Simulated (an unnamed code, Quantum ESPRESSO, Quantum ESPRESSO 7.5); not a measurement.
# 1T-CdF2, 2 layers, AB stacking in a field-effect set-up

Aim: where the induced charge goes and how the bands change when 1T-CdF2, 2 layers, AB stacking is doped by a gate.

Program: Quantum ESPRESSO 7.5. Level of theory: plane-wave DFT, PBE, GBRV ultrasoft pseudopotentials (geometry by the unnamed code with PAW datasets; geometry under PBE-D3(BJ)). Results are calculated unless marked as measured.

## 1. Starting point

The cell holds 6 atoms: 4 F and 2 Cd. Cell: a = 2.723 Å, b = 2.723 Å, c = 29.968 Å, α = 90.0°, β = 90.0°, γ = 120.0°. It derives from CdF2. Vacuum lies along c.

Structure file:

```cif
data_structure
_symmetry_space_group_name_H-M 'P 1'
_symmetry_Int_Tables_number 1
_cell_length_a 2.7233
_cell_length_b 2.7233
_cell_length_c 29.9676
_cell_angle_alpha 90.000
_cell_angle_beta 90.000
_cell_angle_gamma 120.000
_cell_volume 192.47
loop_
_atom_site_label
_atom_site_type_symbol
_atom_site_fract_x
_atom_site_fract_y
_atom_site_fract_z
_atom_site_occupancy
F1 F 0.66667 0.33333 0.36706 1
Cd2 Cd 0.00000 0.00000 0.40600 1
F3 F 0.33333 0.66667 0.44494 1
F4 F 0.00000 0.00000 0.55506 1
Cd5 Cd 0.33333 0.66667 0.59400 1
F6 F 0.66667 0.33333 0.63294 1
```

This sheet is a model structure: its symmetry is held, and its stability is not tested here.

## 2. Geometry from the unnamed code

A relaxation in the unnamed code fixes the structure of this slab for the runs on it.

File input.yaml:

```yaml
crystal:
  lattice:
    - [2.723288, 0.0, 0.0]
    - [-1.361644, 2.3584365898, 0.0]
    - [0.0, 0.0, 29.9676157906]
  atoms:
    - { symbol: F, position: [0.6666666667, 0.3333333333, 0.3670629014] }
    - { symbol: Cd, position: [0.0, 0.0, 0.4060017331] }
    - { symbol: F, position: [0.3333333333, 0.6666666667, 0.4449405648] }
    - { symbol: F, position: [0.0, 0.0, 0.5550594352] }
    - { symbol: Cd, position: [0.3333333333, 0.6666666667, 0.5939982669] }
    - { symbol: F, position: [0.6666666667, 0.3333333333, 0.6329370986] }
kpoints:
  mp_grid: { grid: [12, 12, 1] }
hamiltonian:
  xc: pbe
  dispersion: d3bj
scf:
  occupations: { method: fermi_dirac, width: 0.05 }
  convergence: { dr2_threshold: 1.0e-08 }
efield:
  axis: 3
  dipole_correction: true
  ramp_position: 0.97
  ramp_width: 0.04
relax:
  f_tol: 0.01
  cell: { fix: [c, alpha, beta] }
output:
  write_potential: true
  write_density: true
  volumetric_format: npy
```

Launch:

```bash
> dft run input.yaml --threads 4 --pin off --max-ram 8192MiB --backend cpu --events-out ev --progress --plain --runs-dir out
```

Numbers of over 12 decimals in the logs are rounded to 6 here.

Log:

```text
Warning: relax.cell: scf.convergence.dr2_threshold = 1e-8 eV is looser than the 6e-10 eV advised for a relaxation that steers and ends on the stress (1e-10 eV for each atom of the cell: 6). What an SCF threshold leaves in a stress goes as its square root, and in the free energy as the threshold itself, and one threshold admits the most on a small cell: [figures from the program's tests cut] Set scf.convergence.dr2_threshold to 6e-10 eV or tighter. The threshold is an SCF's pass mark: one that does not reach it within its budget of iterations ends unconverged, or closes short of it on a stop that the run arms, and scf.convergence.dr2_threshold's page says what that costs each kind of run
Engine: dft, aarch64-unknown-linux-gnu
Pseudopotentials: kind: paw
Pseudopotential: F, paw, valence charge 7, recommended cutoff 420 eV (normal), F.paw
Pseudopotential: Cd, paw, valence charge 20, recommended cutoff 420 eV (normal), Cd.paw
Functional definition: PBE
  parameter kappa = 0.804
  parameter beta = 0.066725
  exchange = pbe_x(kappa = kappa, mu = beta*pi^2/3)
  correlation = pbe_c(beta = beta)
Crystal: 6 atoms, lattice volume = 192.473 Å³
Basis set: ecut = 420 eV, 3803 PW (Γ), exchange–correlation on 40×40×432 points (8 copies of the dense FFT grid, shifted against one another)
Bands: 41, of which v1, the nominal top of the filled ones, is band 34 counted from 1 (33 counted from 0)
Symmetry: 6 space group operations
k-points: 19 of 144 (time reversal used)
Non-local potential: F, projectors of the file, l = 0: 2, l = 1: 2, l = 2: 1
Non-local potential: Cd, projectors of the file, l = 0: 3, l = 1: 2, l = 2: 2, l = 3: 1
PAW form: soft (Blöchl's): semilocal exchange-correlation on the pseudo side does not see the compensation charge
PAW one-centre angular grid: F, 110 points (default); XC on 64 Gauss nodes
PAW one-centre angular grid: Cd, 590 points (default); XC on 64 Gauss nodes
Initial density: superposition of atomic densities (neutral atoms: chi_scale 0, normalization atom), corrected by the library's trained network
Initial wavefunctions: pseudopotential atomic-orbital guess
Functional: x = pbe(κ = 0.804, μ = 0.219515), c = pbe(β = 0.066725)
SCF iter   1: F=—  HF=-19735.050311 eV  |F-HF|=—  |Δ(HF+E_count)|=         —  Δρ=5.37e-3  dr2=5.06e-2  ethr=1.77e-3  p=0.000 e·Å  D=1.06e-6 V/Å  ΔV_dip=-0.00 eV  dr2_dipole=1.83e-8  V_vac-E_F(+/−)=5.21/5.21 eV  ⟨swp⟩=8.7  Hψ=3924  notcnv=0  defer=10
efield: sawtooth ramp at fractional position 0.9700 (set: `efield.ramp_position`, or a place that a band, a saddle search or an elastic batch's reference lends), width 0.0400; the density the first Hamiltonian is built on has a dipole p = 0.000 e·Å; the dipole correction subtracts the counter field D = 1.06e-6 V/Å, which shifts the + side's vacuum level by -0.00 eV against the − side's; the planar-averaged density in the ramp window peaks in size at 2.2e-6 e/Å³
preconditioner: auto → Resta (q_TF=auto, 2.294 Å⁻¹)  ε∞=2.2  [insulator: Δε(μ)=4.253 eV  Ē_g=17.585 eV  σ=0.050 eV  W_gap=1.00  n_scr=20 (ndim 8)  ℏωp=19.3 eV  f_vac=0.688  D(μ)=0.00/eV (n_scr^D=0)  ε∞_Penn≈2.2  vacuum switching on, ρ_ref=2.2e-2 e/Å³]
SCF iter   2: F=—  HF=-19735.032546 eV  |F-HF|=—  |Δ(HF+E_count)|=   1.78e-2  Δρ=2.06e-3  dr2=4.92e-3  ethr=7.44e-5  p=-0.000 e·Å  D=-4.83e-5 V/Å  ΔV_dip=0.00 eV  dr2_dipole=6.14e-9  V_vac-E_F(+/−)=5.63/5.63 eV  ⟨swp⟩=3.1  Hψ=1601  notcnv=0  defer=42
SCF iter   3: F=—  HF=-19735.031112 eV  |F-HF|=—  |Δ(HF+E_count)|=   1.43e-3  Δρ=6.97e-4  dr2=1.14e-3  ethr=7.24e-6  p=-0.000 e·Å  D=-2.10e-5 V/Å  ΔV_dip=0.00 eV  dr2_dipole=1.84e-9  V_vac-E_F(+/−)=5.86/5.86 eV  ⟨swp⟩=3.0  Hψ=1561  notcnv=0  defer=42
SCF iter   4: F=—  HF=-19735.031139 eV  |F-HF|=—  |Δ(HF+E_count)|=   2.67e-5  Δρ=1.31e-4  dr2=3.16e-5  ethr=1.67e-6  p=0.000 e·Å  D=1.42e-5 V/Å  ΔV_dip=-0.00 eV  dr2_dipole=4.02e-10  V_vac-E_F(+/−)=6.06/6.07 eV  ⟨swp⟩=2.8  Hψ=1254  notcnv=0  defer=44
SCF iter   5: F=—  HF=-19735.031128 eV  |F-HF|=—  |Δ(HF+E_count)|=   1.10e-5  Δρ=4.22e-5  dr2=2.06e-6  ethr=4.65e-8  p=0.000 e·Å  D=5.97e-6 V/Å  ΔV_dip=-0.00 eV  dr2_dipole=5.68e-11  V_vac-E_F(+/−)=6.10/6.10 eV  ⟨swp⟩=2.5  Hψ=1486  notcnv=0  defer=45
SCF iter   6: F=—  HF=-19735.031306 eV  |F-HF|=—  |Δ(HF+E_count)|=   1.79e-4  Δρ=2.44e-5  dr2=6.61e-7  ethr=3.04e-9  p=-0.000 e·Å  D=-1.54e-7 V/Å  ΔV_dip=0.00 eV  dr2_dipole=9.12e-13  V_vac-E_F(+/−)=6.10/6.10 eV  ⟨swp⟩=2.6  Hψ=1565  notcnv=0  defer=45
SCF iter   7: F=—  HF=-19735.031306 eV  |F-HF|=—  |Δ(HF+E_count)|=   1.81e-7  Δρ=7.47e-6  dr2=6.47e-8  ethr=9.71e-10  p=-0.000 e·Å  D=-8.91e-8 V/Å  ΔV_dip=0.00 eV  dr2_dipole=8.04e-12  V_vac-E_F(+/−)=6.10/6.10 eV  ⟨swp⟩=2.0  Hψ=1227  notcnv=0  defer=45
SCF iter   8: F=-19735.031306 eV  HF=-19735.031306 eV  |F-HF|=2.43e-9  |Δ(HF+E_count)|=  5.82e-11  Δρ=2.45e-6  dr2=5.77e-9  ethr=1.47e-11  p=0.000 e·Å  D=6.78e-7 V/Å  ΔV_dip=-0.00 eV  dr2_dipole=5.26e-13  V_vac-E_F(+/−)=6.10/6.10 eV  ⟨swp⟩=10.4  Hψ=5679  notcnv=0
SCF 1 converged in 8 iterations: F = -19735.031306 eV  dr2 = 5.77e-9
  greatest PAW one-centre occupation: 1.002 electrons in one spin orbital (limit 2), on the Cd atom at site 1 (counted from 0), in its partial waves of l = 1
relax step   1: F+E_penalty+E_count = -19735.03130630 eV  Δ(F+E_penalty+E_count) = +0.000e0 eV  max|allowed force component| = 7.160e0 eV/Å  Δτ_max = 0.0000 Å  P = +35.717 GPa  Ω = 192.473 Å³  fix = [c, alpha, beta]  reactions: c +27.432 GPa  (8 SCF iters, accepted)
Crystal: 6 atoms, lattice volume = 211.665 Å³
Basis set: ecut = 420 eV, 4157 PW (Γ), exchange–correlation on 40×40×432 points (8 copies of the dense FFT grid, shifted against one another)
Initial density: handed on by an earlier stage of this run
Initial wavefunctions: those handed on with the density
iter 1 solved again at ethr=6.47e-4 eV; its pass at ethr=3.10e-3 eV (dr2=4.40e-1 eV) is discarded
SCF iter   1: F=—  HF=-19740.511111 eV  |F-HF|=—  |Δ(HF+E_count)|=         —  Δρ=1.78e-2  dr2=4.37e-1  ethr=6.47e-4  p=0.000 e·Å  D=1.47e-6 V/Å  ΔV_dip=-0.00 eV  dr2_dipole=9.03e-11  V_vac-E_F(+/−)=6.53/6.53 eV  ⟨swp⟩=2.0  Hψ=4344  notcnv=0  defer=1
[...]
relax step  22: F+E_penalty+E_count = -19744.72291594 eV  Δ(F+E_penalty+E_count) = +9.626e-4 eV  max|allowed force component| = 2.186e-3 eV/Å  Δτ_max = 0.0167 Å  P = +0.014 GPa  Ω = 342.150 Å³  energy of the carried Pulay correction = -1.998e-3 eV  fix = [c, alpha, beta]  reactions: c -0.008 GPa  (7 SCF iters, accepted)
iter 1 solved again at ethr=4.46e-7 eV; its pass at ethr=3.10e-3 eV (dr2=3.03e-4 eV) is discarded
SCF iter   1: F=—  HF=-19744.724580 eV  |F-HF|=—  |Δ(HF+E_count)|=         —  Δρ=3.37e-5  dr2=5.46e-7  ethr=4.46e-7  p=0.000 e·Å  D=5.07e-7 V/Å  ΔV_dip=-0.00 eV  dr2_dipole=1.45e-16  V_vac-E_F(+/−)=6.83/6.83 eV  ⟨swp⟩=3.3  Hψ=5522  notcnv=0
efield: sawtooth ramp at fractional position 0.9700 (set: `efield.ramp_position`, or a place that a band, a saddle search or an elastic batch's reference lends), width 0.0400; the density the first Hamiltonian is built on has a dipole p = 0.000 e·Å; the dipole correction subtracts the counter field D = 5.07e-7 V/Å, which shifts the + side's vacuum level by -0.00 eV against the − side's; the planar-averaged density in the ramp window peaks in size at 4.9e-7 e/Å³
preconditioner: auto → Resta (q_TF=auto, 2.084 Å⁻¹)  ε∞=2.0  [insulator: Δε(μ)=3.475 eV  Ē_g=14.478 eV  σ=0.050 eV  W_gap=1.00  n_scr=48 (ndim 8)  ℏωp=14.5 eV  f_vac=0.748  D(μ)=0.00/eV (n_scr^D=0)  ε∞_Penn≈2.0  vacuum switching on, ρ_ref=1.5e-2 e/Å³]
SCF iter   2: F=—  HF=-19744.724733 eV  |F-HF|=—  |Δ(HF+E_count)|=   1.53e-4  Δρ=1.49e-5  dr2=1.94e-7  ethr=8.02e-10  p=0.000 e·Å  D=4.72e-7 V/Å  ΔV_dip=-0.00 eV  dr2_dipole=2.67e-13  V_vac-E_F(+/−)=6.83/6.83 eV  ⟨swp⟩=3.0  Hψ=1707  notcnv=0
SCF iter   3: F=—  HF=-19744.724764 eV  |F-HF|=—  |Δ(HF+E_count)|=   3.15e-5  Δρ=7.43e-6  dr2=2.33e-8  ethr=2.86e-10  p=0.000 e·Å  D=3.23e-7 V/Å  ΔV_dip=-0.00 eV  dr2_dipole=1.93e-13  V_vac-E_F(+/−)=6.83/6.83 eV  ⟨swp⟩=2.0  Hψ=1006  notcnv=0
iter 4 met the thresholds in force, and the SCF goes on: an eigenvalue changes by 10.79 meV, over its tolerance of 3.16 meV (output.eigenvalues, Limitations)
SCF iter   4: F=-19744.724780 eV  HF=-19744.724779 eV  |F-HF|=1.62e-7  |Δ(HF+E_count)|=   1.53e-5  Δρ=7.89e-7  dr2=1.25e-9  ethr=1.47e-11  p=0.000 e·Å  D=4.84e-7 V/Å  ΔV_dip=-0.00 eV  dr2_dipole=4.68e-14  V_vac-E_F(+/−)=6.83/6.83 eV  ⟨swp⟩=15.4  Hψ=5566  notcnv=0
iter 5 met the thresholds in force, and the SCF goes on: an eigenvalue changes by 8.97 meV, over its tolerance of 3.16 meV (output.eigenvalues, Limitations)
SCF iter   5: F=-19744.724780 eV  HF=-19744.724779 eV  |F-HF|=6.27e-8  |Δ(HF+E_count)|=   1.00e-7  Δρ=3.15e-7  dr2=2.08e-10  ethr=1.84e-12  p=0.000 e·Å  D=4.31e-7 V/Å  ΔV_dip=-0.00 eV  dr2_dipole=5.90e-14  V_vac-E_F(+/−)=6.83/6.83 eV  ⟨swp⟩=6.7  Hψ=4417  notcnv=0
Mixer restart at iter 5: flushing history
SCF iter   6: F=-19744.724780 eV  HF=-19744.724780 eV  |F-HF|=1.10e-9  |Δ(HF+E_count)|=   6.31e-8  Δρ=5.66e-7  dr2=1.08e-9  ethr=1.00e-12  p=0.000 e·Å  D=6.81e-7 V/Å  ΔV_dip=-0.00 eV  dr2_dipole=6.08e-13  V_vac-E_F(+/−)=6.83/6.83 eV  ⟨swp⟩=6.8  Hψ=4383  notcnv=0
SCF 23 converged in 6 iterations: F = -19744.724780 eV  dr2 = 1.08e-9
relax step  23: F+E_penalty+E_count = -19744.72477955 eV  Δ(F+E_penalty+E_count) = -1.864e-3 eV  max|allowed force component| = 2.147e-3 eV/Å  Δτ_max = 0.0000 Å  P = +0.017 GPa  Ω = 342.150 Å³  fix = [c, alpha, beta]  reactions: c -0.010 GPa  stress off target by 3.01e-2 GPa on what of the cell is left free  SCF on the basis re-selected at this cell (its energy is not comparable with the rows above)  (6 SCF iters)
basis re-selected at this cell: Δ(F+E_penalty+E_count) = -1.864e-3 eV, ΔP = +0.002 GPa vs the last step (what re-selecting the basis moved, of the pressure what is left beyond the Pulay correction that the steps carried, after the strain that the cell walked since its last selection, with what the two solves' SCF thresholds leave and, on support functions, any second-order correction that the steps lacked; it is no m [...]
WARN: The output density's exchange-correlation potential varies sharply where the density is thin. Do not read a vacuum level from v_tot or v_xc, or from such a field of the output density. On a cell that repeats whose density bears no net charge and no dipole along the vacuum's axis use v_es (v_loc + v_h of the components); under efield.dipole_correction with no amplitude use v_es + v_field, which holds any externa [...]
SCF converged after 6 iterations
an eigenvalue changed by more than its tolerance at an iteration that met the thresholds in force, so the SCF went on 2 times, its first undamped step at iteration 5: the last check found none over its tolerance
Free energy (F): -19744.724780 eV
Harris-Foulkes:  -19744.724780 eV  (|F-HF|=1.10e-9)
Internal energy: -19744.724780 eV  (E = F + TS)
E sigma→0 (E₀):  -19744.724780 eV
Fermi energy:    -3.383370 eV
Dipole field:    D = -0.000000 V/Å  (p = -0.000000 e·Å, saw-weighted, corrected)
Work function:   Φ+ = 6.8269 eV   Φ− = 6.8269 eV
Levels:          The Fermi level and band energies are counted from a zero that moves with the ramp; work functions are not
--- Per-component energies (eV) ---
  E_band       = -1749.922699
  E_kinetic    = 1834.235101
  E_local      = -120464.318344  (includes V_loc(G=0)·N_el)
  E_nonlocal   = 367.628317
  E_hartree    = 59357.753963
  E_xc         = -669.618969
  E_vxc        = -848.181405  (∫ρ·V_xc dr)
  E_paw        = -8974.943019  (= ΣΔE_a)
  E_vpaw       = -1354.799312  (= ΣTr[D̂ρ^β])
  E_aug_tail   = 0.008193  (compensation charges beyond the density's cutoff)
  E_efield     = 0.000000  (sawtooth field / dipole correction)
  E_vefield    = 0.000002  (∫n·V_field dr)
  E_ewald      = 48805.231925
  E_disp       = -0.701946  (pairwise vdW)
  E_smearing   = -0.000000  (= −TS)
  E_closure    = 0.000000  (closes the sum)
  Σ components = -19744.724780   (vs F -19744.724780, Δ=0.00e0)
--- Forces (eV/Å), atoms counted from 1 ---
  atom   1  F      0.00000000     0.00000000     0.00214643
  atom   2  Cd    -0.00000000    -0.00000000     0.00186072
  atom   3  F      0.00000000     0.00000000     0.00099382
  atom   4  F     -0.00000000    -0.00000000    -0.00099477
  atom   5  Cd     0.00000000     0.00000000    -0.00186275
  atom   6  F      0.00000000     0.00000000    -0.00214513
  max |Σ_I F_I| component: 1.68e-6 eV/Å
--- Stress (GPa, compression-positive) ---
        0.030070       0.000000       0.000000
        0.000000       0.030070       0.000000
        0.000000      -0.000000      -0.010248
  P = ⅓ Tr σ = 0.0166 GPa (0.166 kbar)
--- Band table (eV; the first three rows and the last of 19) ---
  k-point 0: bands = [... 30 lower, -5.3601, -5.3601, -5.3003, -5.3003, -1.7338, -0.4768, 2.3845, 3.1310, ... 3 higher]
  k-point 1: bands = [... 30 lower, -5.4365, -5.3744, -5.3628, -5.3054, -1.5175, -0.3322, 2.5038, 3.2246, ... 3 higher]
  k-point 2: bands = [... 30 lower, -5.6024, -5.4829, -5.3996, -5.3094, -0.9403, 0.0737, 2.8427, 3.4988, ... 3 higher]
  k-point 18: bands = [... 30 lower, -5.5961, -5.5097, -5.5097, -5.3713, 2.4797, 2.4797, 5.3856, 5.6064, ... 3 higher]
--- Relaxed structure (19 steps of the walk, 18 accepted, 4 SCFs on fresh bases) ---
  F+E_penalty+E_count = -19744.72477955 eV   max|allowed force component| = 2.147e-3 eV/Å   (the final SCF, on the basis selected at the relaxed cell)
  cell:  # Å, volume = 342.1503 Å³
    - [3.630923, 6.717851097975448e-17, 0]
    - [-1.815462, 3.144472, 0]
    - [0, 0, 29.9676157906]
  atoms:
    - { symbol: F, position: [0.666667, 0.333333, 0.410132] }
    - { symbol: Cd, position: [-2.901222251471711e-17, 0, 0.441623] }
    - { symbol: F, position: [0.333333, 0.666667, 0.471863] }
    - { symbol: F, position: [2.1928033296122212e-17, 0, 0.528137] }
    - { symbol: Cd, position: [0.333333, 0.666667, 0.558377] }
    - { symbol: F, position: [0.666667, 0.333333, 0.589868] }
```

The job ended after 1.8 min (4 threads of Arm Neoverse V1, shared host; peak memory 0.74 GiB; 7 min of CPU time).

Step by step (22 of 23):

```csv
step,energy less that of the first step (eV),largest force component (eV/Å),pressure (GPa),volume (Å³)
1,0.0000,7.1602,35.72,192.47
2,-5.3073,2.6251,15.41,211.67
3,-7.0716,0.9245,6.46,231.78
4,-7.6611,0.1816,0.69,253.00
5,-7.7016,0.0388,-0.71,258.57
6,-7.7159,0.0900,-0.78,258.94
7,-7.7172,0.0386,-0.50,258.64
8,-7.7176,0.0010,-0.54,258.50
9*,-8.5522,0.0231,3.48,258.50
10,-9.0879,0.0351,1.94,281.29
11,-9.2874,0.0671,0.06,304.84
13,-9.3187,0.0875,0.05,312.39
14,-9.3201,0.0048,-0.11,313.46
15*,-9.5802,0.0077,0.85,313.46
16,-9.6473,0.0840,0.29,330.21
17,-9.5935,0.2605,-0.38,351.16
18,-9.6452,0.0862,0.06,339.78
19,-9.6450,0.0240,-0.02,340.20
20,-9.6454,0.0027,0.02,340.07
21*,-9.6926,0.0051,0.09,340.07
22,-9.6916,0.0022,0.01,342.15
23*,-9.6935,0.0021,0.02,342.15
```

Relaxation steps marked * repeat the geometry before them on a plane-wave basis chosen anew for their cell, so energy and pressure can jump there. Other such steps can lie between the rows shown. Relaxation step 17 was tried and not accepted.

Forces are held to the 6 operations that the run works with; a distortion that breaks them can't arise in this run.

```csv
cell as run,before,after,change
a (Å),2.723,3.631,+33.3 %
b (Å),2.723,3.631,+33.3 %
```

The atoms that moved most (Å, along periodic axes as changes of fractional coordinates times the final cell, across vacuum about the mean position):

```csv
atom,dx,dy,dz,length
F1,0.000,0.000,1.291,1.291
F6,0.000,0.000,-1.291,1.291
Cd5,0.000,0.000,-1.067,1.067
Cd2,0.000,0.000,1.067,1.067
F3,0.000,0.000,0.807,0.807
F4,0.000,0.000,-0.807,0.807
```

The relaxed structure:

```xyz
6
Lattice="3.6309 0.0000 0.0000 -1.8155 3.1445 0.0000 0.0000 0.0000 29.9676" Properties=species:S:1:pos:R:3
F     1.8155    1.0482   12.2907
Cd    0.0000    0.0000   13.2344
F     0.0000    2.0963   14.1406
F     0.0000    0.0000   15.8270
Cd    0.0000    2.0963   16.7332
F     1.8155    1.0482   17.6769
```

Read from the output:

```
free energy                                                      : -19744.7248 eV
Fermi energy                                                     : -3.383 eV
gap by band count                                                : 3.475 eV
symmetry operations                                              : 6
dipole along the normal                                          : -2.28e-7 e·Å
vacuum level at the upper face over a Fermi level inside the gap : 6.827 eV
vacuum level at the lower face over a Fermi level inside the gap : 6.827 eV
```

(Continued in part 2 of 8.)

[Logs are printed without paths, hosts, clocks, repeated set-up lines and the standing remarks that a program may print on its own settings, such as how far it seeks lower states.]

[Hosts, paths, dates, database ids (printed as entryN), source tags and the programs' standing remarks are cut or masked in the printed files.]

[Maps of the electrostatic potential energy from the unnamed code leave out the sawtooth potential of an applied field or a dipole correction, so their vacuum need not be flat; planar profiles and work functions include it.]
